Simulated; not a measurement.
# Calculated records

```json
{"subject": "The stack of H-CC-F chair under F-CC-F chair, upper layer turned by 180° between two gates", "lattice_ang": [[2.5808, 0.0, 0.0], [-1.2904, 2.2351, -0.0], [0.0, 0.0, 47.1531]], "atoms": [["F", 0.6667, 0.3333, 0.4093], ["C", 0.6667, 0.3333, 0.4384], ["C", 0.3333, 0.6667, 0.4485], ["H", 0.3333, 0.6667, 0.4719], ["F", 0.6667, 0.3333, 0.522], ["C", 0.6667, 0.3333, 0.5512], ["C", 0.0, 1.0, 0.5616], ["F", 0.0, 1.0, 0.5907]], "method": "plane-wave DFT, PBE-D3(BJ), built-in PAW (and 1 further level or step)", "program": "unnamed code", "settings_of_one_run": "cutoff 420 eV, 48×48×1 k-mesh, Fermi-Dirac occupations, smearing width 0.05 eV, 2 layers, stack of H-CC-F chair under F-CC-F chair, upper layer turned by 180°, gates two, alike, added electrons 0, distance from the layer to a gate 6 Å", "cost": "12 runs, 17 min in all on 4 threads of Arm Neoverse V2, shared host (the runs of this entry)", "notes": "The program’s warnings: xc potential rough in thin density.", "results": {"gap_with_uncharged_gates": "none", "gate_voltage_at_15x1e13_holes_per_cm2": "-9.00 V", "gate_voltage_at_15x1e13_electrons_per_cm2": "+8.73 V", "total_capacitance_near_11p5x1e13_holes_per_cm2": "2.53 µF/cm²"}}
```

[Logs are printed without paths, hosts, clocks, repeated set-up lines and the standing remarks that a program may print on its own settings, such as how far it seeks lower states.]

[Hosts, paths, dates, database ids (printed as entryN), source tags and the programs' standing remarks are cut or masked in the printed files.]

[Maps of the electrostatic potential energy from the program leave out the sawtooth potential of an applied field or a dipole correction, so their vacuum need not be flat; planar profiles and work functions include it.]
